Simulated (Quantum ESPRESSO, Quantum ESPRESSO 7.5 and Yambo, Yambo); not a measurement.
**A GW chain in Yambo: BaIBr (1T monolayer (Janus))**

Aim: the G0W0 gap of BaIBr (1T monolayer (Janus)) on PBE, step by step.

Program: Quantum ESPRESSO 7.5 and Yambo 5.3.0. Level of theory: PBE and many-body steps on it, plane waves. Results are calculated unless marked as measured.

## (1) Starting point

The cell holds 3 atoms: 1 Ba, 1 Br and 1 I. Cell: a = 5.066 Å, b = 5.066 Å, c = 17.000 Å, α = 90.0°, β = 90.0°, γ = 120.0°. Vacuum lies along c.

The structure was relaxed with PBE. The runs that relaxed it are not among those shown. Spin-orbit coupling is left out unless a step names it.

## (2) Ground state

This step: Quantum ESPRESSO 7.5; DFT, PBE, plane waves, norm-conserving pseudopotentials.

The ground-state density comes first.

The input, pw.in:

```
&control
  calculation = 'scf'
  prefix = 'x'
  outdir = 'o'
  pseudo_dir = 'pseudo'
/
&system
  ibrav = 0
  nat = 3
  ntyp = 3
  ecutwfc = 76.0
  nbnd = 31
  force_symmorphic = .true.
/
&electrons
  conv_thr = 1e-10
  electron_maxstep = 80
  mixing_beta = 0.5
/
ATOMIC_SPECIES
  Ba 137.33 Ba.upf
  Br 79.904 Br.upf
  I 126.9 I.upf
CELL_PARAMETERS angstrom
  5.0656416048 -0.0000000002 0.0000000000
  -2.5328208022 4.3869743163 0.0000000000
  0.0000000000 0.0000000000 17.0000000000
ATOMIC_POSITIONS crystal
  Ba 0.0000000000 0.0000000000 0.5079874814
  Br 0.3333333333 0.6666666667 0.5940382763
  I 0.6666666667 0.3333333333 0.3979742423
K_POINTS automatic
  9 9 1 0 0 0
```

Started as:

```
$ OMP_NUM_THREADS=1 mpirun -n 4 pw.x -nk 4 -in pw.in > pw.out
```

The log of the run:

```text
Program PWSCF v.7.5 starts

     This program is part of the open-source Quantum ESPRESSO suite
     for quantum simulation of materials; please cite
         "P. Giannozzi et al., J. Phys.:Condens. Matter 21 395502 (2009);
         "P. Giannozzi et al., J. Phys.:Condens. Matter 29 465901 (2017);
         "P. Giannozzi et al., J. Chem. Phys. 152 154105 (2020);
     in publications or presentations arising from this work. More details at
     Message from routine setup:
     using ibrav=0 with symmetry is DISCOURAGED, use correct ibrav instead

     G-vector sticks info

     bravais-lattice index     =            0
     lattice parameter (alat)  =       9.5727  a.u.
     unit-cell volume          =    2549.4416 (a.u.)^3
     number of atoms/cell      =            3
     number of atomic types    =            3
     number of electrons       =        52.00
     number of Kohn-Sham states=           31
     kinetic-energy cutoff     =      76.0000  Ry
     charge density cutoff     =     304.0000  Ry
     scf convergence threshold =      1.0E-10
     mixing beta               =       0.5000
     number of iterations used =            8  plain     mixing
     Exchange-correlation= PBE
                           (   1   4   3   4   0   0   0)

     celldm(1)=   9.572675  celldm(2)=   0.000000  celldm(3)=   0.000000
     celldm(4)=   0.000000  celldm(5)=   0.000000  celldm(6)=   0.000000

     crystal axes: (cart. coord. in units of alat)
               a(1) = (   1.000000  -0.000000   0.000000 )
               a(2) = (  -0.500000   0.866025   0.000000 )
               a(3) = (   0.000000   0.000000   3.355942 )

     reciprocal axes: (cart. coord. in units 2 pi/alat)
               b(1) = (  1.000000  0.577350 -0.000000 )
               b(2) = (  0.000000  1.154701 -0.000000 )
               b(3) = ( -0.000000 -0.000000  0.297979 )
     Pseudo is Norm-conserving + core correction, Zval = 10.0
     Generated using ONCVPSP code by D. R. Hamann
     Using radial grid of 1958 points,  6 beta functions with:
     Pseudo is Norm-conserving + core correction, Zval = 17.0
     Generated using ONCVPSP code by D. R. Hamann
     Using radial grid of 1098 points,  6 beta functions with:
     Pseudo is Norm-conserving + core correction, Zval = 25.0
     Generated using ONCVPSP code by D. R. Hamann
     Using radial grid of 1188 points,  8 beta functions with:
     Ba               10.00   137.33000     Ba( 1.00)
     Br               17.00    79.90400     Br( 1.00)
     I                25.00   126.90000     I ( 1.00)

      6 Sym. Ops. (no inversion) found

   Cartesian axes

     site n.     atom                  positions (alat units)
         1        Ba     tau(   1) = (   0.0000000   0.0000000   1.7047766  )
         2        Br     tau(   2) = (  -0.0000000   0.5773503   1.9935581  )
         3        I      tau(   3) = (   0.5000000   0.2886751   1.3355785  )

     number of k points=    12
                       cart. coord. in units 2pi/alat
        k(    1) = (   0.0000000   0.0000000   0.0000000), wk =   0.0246914
        k(    2) = (   0.0000000   0.1283001   0.0000000), wk =   0.1481481
        k(    3) = (   0.0000000   0.2566001   0.0000000), wk =   0.1481481
        k(    4) = (   0.0000000   0.3849002   0.0000000), wk =   0.1481481
        k(    5) = (   0.0000000   0.5132002   0.0000000), wk =   0.1481481
        k(    6) = (   0.1111111   0.1924501   0.0000000), wk =   0.1481481
        k(    7) = (   0.1111111   0.3207501   0.0000000), wk =   0.2962963
        k(    8) = (   0.1111111   0.4490502   0.0000000), wk =   0.2962963
        k(    9) = (   0.1111111   0.5773503   0.0000000), wk =   0.1481481
        k(   10) = (   0.2222222   0.3849002   0.0000000), wk =   0.1481481
        k(   11) = (   0.2222222   0.5132002   0.0000000), wk =   0.2962963
        k(   12) = (   0.3333333   0.5773503   0.0000000), wk =   0.0493827

     Dense  grid:   228371 G-vectors     FFT dimensions: (  54,  54, 180)

     Initial potential from superposition of free atoms

     starting charge      51.9833, renormalised to      52.0000
     Starting wfcs are   27 randomized atomic wfcs +    4 random wfcs

     per-process dynamical memory:   181.5 Mb

     Self-consistent Calculation

     iteration #  1     ecut=    76.00 Ry     beta= 0.50

     Threshold (ethr) on eigenvalues was too large:
     Diagonalizing with lowered threshold

     total energy              =    -952.68799725 Ry
     estimated scf accuracy    <       0.06536219 Ry

     iteration #  2     ecut=    76.00 Ry     beta= 0.50

     total energy              =    -952.69866615 Ry
     estimated scf accuracy    <       0.00594741 Ry

     iteration #  3     ecut=    76.00 Ry     beta= 0.50

     total energy              =    -952.69970494 Ry
     estimated scf accuracy    <       0.00112556 Ry

     iteration #  4     ecut=    76.00 Ry     beta= 0.50

     total energy              =    -952.69992582 Ry
     estimated scf accuracy    <       0.00015998 Ry

     iteration #  5     ecut=    76.00 Ry     beta= 0.50

     total energy              =    -952.69995715 Ry
     estimated scf accuracy    <       0.00001154 Ry

     iteration #  6     ecut=    76.00 Ry     beta= 0.50

     total energy              =    -952.69996005 Ry
     estimated scf accuracy    <       0.00000087 Ry

     iteration #  7     ecut=    76.00 Ry     beta= 0.50

     total energy              =    -952.69996039 Ry
     estimated scf accuracy    <       0.00000008 Ry

     iteration #  8     ecut=    76.00 Ry     beta= 0.50

     total energy              =    -952.69996043 Ry
     estimated scf accuracy    <       0.00000002 Ry

     iteration #  9     ecut=    76.00 Ry     beta= 0.50

     total energy              =    -952.69996044 Ry
     estimated scf accuracy    <          2.3E-09 Ry

     iteration # 10     ecut=    76.00 Ry     beta= 0.50

     End of self-consistent calculation

          k = 0.0000 0.0000 0.0000 ( 28499 PWs)   bands (ev):

  -176.2906-123.1505-123.1505-123.1456 -61.8771 -61.8771 -61.8515 -61.8515
   -61.8425 -45.5419 -45.5419 -45.5390 -45.5390 -45.5373 -29.1698 -15.9824
   -14.4185 -14.2975 -14.2975 -13.0654  -4.3254  -4.2828  -4.2828  -3.1979
    -3.0549  -3.0549   1.5351   1.9442   1.9442   2.5146   2.9901

          k = 0.0000 0.1283 0.0000 ( 28547 PWs)   bands (ev):

  -176.2906-123.1506-123.1506-123.1456 -61.8771 -61.8771 -61.8515 -61.8515
   -61.8425 -45.5466 -45.5460 -45.5411 -45.5399 -45.5388 -29.1689 -15.9918
   -14.4858 -14.3022 -14.2248 -13.0657  -4.3359  -4.2617  -4.2560  -3.2150
    -3.1134  -3.0836   1.7105   1.8908   2.0603   2.5407   2.8613

          k = 0.0000 0.2566 0.0000 ( 28557 PWs)   bands (ev):

  -176.2906-123.1506-123.1506-123.1456 -61.8771 -61.8771 -61.8515 -61.8515
   -61.8425 -45.5490 -45.5454 -45.5426 -45.5409 -45.5386 -29.1666 -16.0181
   -14.5368 -14.3140 -14.1699 -13.0539  -4.3766  -4.2110  -4.1746  -3.3988
    -3.1495  -3.0948   1.6507   2.2465   2.3662   2.5805   2.9243

          k = 0.0000 0.3849 0.0000 ( 28555 PWs)   bands (ev):

     [... further k-points ...]

     highest occupied, lowest unoccupied level (ev):    -3.0549    1.4590

!    total energy              =    -952.69996044 Ry
     estimated scf accuracy    <          7.8E-11 Ry

     The total energy is the sum of the following terms:
     one-electron contribution =   -1850.94265669 Ry
     hartree contribution      =     891.27787364 Ry
     xc contribution           =    -137.23138560 Ry
     ewald contribution        =     144.19620822 Ry

     convergence has been achieved in  10 iterations

     XML data file, charge density, pseudopotentials, collected wavefunctions

=------------------------------------------------------------------------------=
   JOB DONE.
=------------------------------------------------------------------------------=
```

The job ended after 63 s (4 MPI ranks of Arm Neoverse V1, shared host; peak memory 1.1 GiB; 4.2 min of CPU time).

This step gave:

```yaml
total_energy: -12962.1433 eV
gap: 4.514 eV
k_of_the_valence_top: 0, 0, 0
k_of_the_conduction_bottom: 0, 0.4444, 0
least_direct_gap: 4.590 eV
```

The gap is indirect, with the least direct gap 0.08 eV higher.

## (3) Bands along the symmetry lines

The cheap functional maps the bands first; the places of the edges decide which points the dearer methods must see.

The input, pw.in:

```
&control
  calculation = 'bands'
  prefix = 'x'
  outdir = 'o'
  pseudo_dir = 'pseudo'
/
&system
  ibrav = 0
  nat = 3
  ntyp = 3
  ecutwfc = 76.0
  nbnd = 32
  force_symmorphic = .true.
/
&electrons
  conv_thr = 1e-9
  electron_maxstep = 80
  diago_full_acc = .true.
  diago_thr_init = 5e-6
/
ATOMIC_SPECIES
  Ba 137.33 Ba.upf
  Br 79.904 Br.upf
  I 126.9 I.upf
CELL_PARAMETERS angstrom
  5.0656416048 -0.0000000002 0.0000000000
  -2.5328208022 4.3869743163 0.0000000000
  0.0000000000 0.0000000000 17.0000000000
ATOMIC_POSITIONS crystal
  Ba 0.0000000000 0.0000000000 0.5079874814
  Br 0.3333333333 0.6666666667 0.5940382763
  I 0.6666666667 0.3333333333 0.3979742423
K_POINTS crystal
  25
  0.00000000 0.00000000 0.00000000 1
  0.06250000 0.00000000 0.00000000 1
  0.12500000 0.00000000 0.00000000 1
  0.18750000 0.00000000 0.00000000 1
  0.25000000 0.00000000 0.00000000 1
  0.31250000 0.00000000 0.00000000 1
  0.37500000 0.00000000 0.00000000 1
  0.43750000 0.00000000 0.00000000 1
  0.50000000 0.00000000 0.00000000 1
  0.47916667 0.04166667 0.00000000 1
  0.45833333 0.08333333 0.00000000 1
  0.43750000 0.12500000 0.00000000 1
  0.41666666 0.16666666 0.00000000 1
  0.39583333 0.20833333 0.00000000 1
  0.37500000 0.25000000 0.00000000 1
  0.35416666 0.29166666 0.00000000 1
  0.33333333 0.33333333 0.00000000 1
  0.29166666 0.29166666 0.00000000 1
  0.25000000 0.25000000 0.00000000 1
  0.20833333 0.20833333 0.00000000 1
  0.16666666 0.16666666 0.00000000 1
  0.12500000 0.12500000 0.00000000 1
  0.08333333 0.08333333 0.00000000 1
  0.04166667 0.04166667 0.00000000 1
  0.00000000 0.00000000 0.00000000 1
```

The log of the run:

```text
[banner, memory and clock lines left out]
Program PWSCF v.7.5 starts

     Atomic positions and unit cell read from directory:
     o/x.save/

     Message from routine setup:
     using ibrav=0 with symmetry is DISCOURAGED, use correct ibrav instead

     G-vector sticks info

     bravais-lattice index     =            0
     lattice parameter (alat)  =       9.5727  a.u.
     unit-cell volume          =    2549.4416 (a.u.)^3
     number of atoms/cell      =            3
     number of atomic types    =            3
     number of electrons       =        52.00
     number of Kohn-Sham states=           32
     kinetic-energy cutoff     =      76.0000  Ry
     charge density cutoff     =     304.0000  Ry
     Exchange-correlation= PBE
                           (   1   4   3   4   0   0   0)

     celldm(1)=   9.572675  celldm(2)=   0.000000  celldm(3)=   0.000000
     celldm(4)=   0.000000  celldm(5)=   0.000000  celldm(6)=   0.000000

     crystal axes: (cart. coord. in units of alat)
               a(1) = (   1.000000  -0.000000   0.000000 )
               a(2) = (  -0.500000   0.866025   0.000000 )
               a(3) = (   0.000000   0.000000   3.355942 )

     reciprocal axes: (cart. coord. in units 2 pi/alat)
               b(1) = (  1.000000  0.577350 -0.000000 )
               b(2) = (  0.000000  1.154701 -0.000000 )
               b(3) = ( -0.000000 -0.000000  0.297979 )
     Pseudo is Norm-conserving + core correction, Zval = 10.0
     Generated using ONCVPSP code by D. R. Hamann
     Using radial grid of 1958 points,  6 beta functions with:
     Pseudo is Norm-conserving + core correction, Zval = 17.0
     Generated using ONCVPSP code by D. R. Hamann
     Using radial grid of 1098 points,  6 beta functions with:
     Pseudo is Norm-conserving + core correction, Zval = 25.0
     Generated using ONCVPSP code by D. R. Hamann
     Using radial grid of 1188 points,  8 beta functions with:
     Ba               10.00   137.33000     Ba( 1.00)
     Br               17.00    79.90400     Br( 1.00)
     I                25.00   126.90000     I ( 1.00)

      6 Sym. Ops. (no inversion) found

   Cartesian axes

     site n.     atom                  positions (alat units)
         1        Ba     tau(   1) = (   0.0000000   0.0000000   1.7047766  )
         2        Br     tau(   2) = (  -0.0000000   0.5773503   1.9935581  )
         3        I      tau(   3) = (   0.5000000   0.2886751   1.3355785  )

     number of k points=    25
                       cart. coord. in units 2pi/alat
        k(    1) = (   0.0000000   0.0000000   0.0000000), wk =   0.0800000
        k(    2) = (   0.0625000   0.0360844   0.0000000), wk =   0.0800000
        k(    3) = (   0.1250000   0.0721688   0.0000000), wk =   0.0800000
[...]
[... 13 further rows ...]
        k(   24) = (   0.0416667   0.0721688   0.0000000), wk =   0.0800000
        k(   25) = (   0.0000000   0.0000000   0.0000000), wk =   0.0800000

     Dense  grid:   228371 G-vectors     FFT dimensions: (  54,  54, 180)

     The potential is recalculated from file :
     o/x.save/charge-density

     Starting wfcs are   27 randomized atomic wfcs +    5 random wfcs

     Band Structure Calculation

     End of band structure calculation

          k = 0.0000 0.0000 0.0000 ( 28499 PWs)   bands (ev):

  -176.2907-123.1506-123.1506-123.1457 -61.8771 -61.8771 -61.8516 -61.8516
   -61.8426 -45.5420 -45.5420 -45.5391 -45.5391 -45.5373 -29.1698 -15.9824
   -14.4185 -14.2975 -14.2975 -13.0655  -4.3255  -4.2828  -4.2828  -3.1979
    -3.0549  -3.0549   1.5351   1.9442   1.9442   2.5146   2.9901   3.5948

          k = 0.0625 0.0361 0.0000 ( 28507 PWs)   bands (ev):

  -176.2907-123.1507-123.1506-123.1457 -61.8771 -61.8771 -61.8516 -61.8516
[...]
k = 0.1250 0.0722 0.0000 ( 28541 PWs)   bands (ev):

  -176.2907-123.1507-123.1507-123.1457 -61.8771 -61.8771 -61.8516 -61.8516
[...]
k = 0.0417 0.0722 0.0000 ( 28533 PWs)   bands (ev):

  -176.2907-123.1507-123.1506-123.1457 -61.8771 -61.8771 -61.8516 -61.8516
[...]
k = 0.0000 0.0000 0.0000 ( 28499 PWs)   bands (ev):

  -176.2907-123.1506-123.1506-123.1457 -61.8771 -61.8771 -61.8516 -61.8516
[...]
-14.4185 -14.2975 -14.2975 -13.0655  -4.3255  -4.2828  -4.2828  -3.1979
    -3.0549  -3.0549   1.5351   1.9442   1.9442   2.5146   2.9901   3.5947

     XML data file, pseudopotentials, collected wavefunctions
```

Elapsed: 41 s, on 4 MPI ranks; peak memory 0.85 GiB.

This step gave:

- gap: 4.504 eV
- k of the valence top: 0, 0, 0
- k of the conduction bottom: 0.5, 0, 0
- least direct gap: 4.590 eV

The gap is 4.504 eV, −0.010 eV from the run before at this level.

The electronic bands at the labelled points (eV, zero at the top of the highest filled band):

```tsv
point	band 23	band 24	band 25	band 26	band 27	band 28	band 29	band 30
Γ	-1.23	-0.14	0.00	0.00	4.59	5.00	5.00	5.57
halfway	-1.10	-0.38	-0.11	-0.04	4.67	5.39	5.52	5.66
M	-0.92	-0.45	-0.19	-0.16	4.50	5.68	6.16	6.43
halfway	-0.91	-0.44	-0.30	-0.16	4.76	5.50	5.82	6.47
K	-0.91	-0.49	-0.29	-0.21	5.18	5.21	5.62	6.38
halfway	-1.06	-0.41	-0.18	-0.04	4.87	5.14	5.63	5.90
Γ	-1.23	-0.14	0.00	0.00	4.59	5.00	5.00	5.57
```

[end of part 1 of 3]

[Paths, hosts, dates, memory and timing lines, banners, echoed tables and standing remarks are left out of the program output.]

[Logs are printed without paths, hosts, clocks, repeated set-up lines and the standing remarks that a program may print on its own settings, such as how far it seeks lower states.]

[Runs of the session that timed out or met a known fault of the program may be left out.]

[Hosts, paths, dates, database ids (printed as entryN), source tags and the programs' standing remarks are cut or masked in the printed files.]
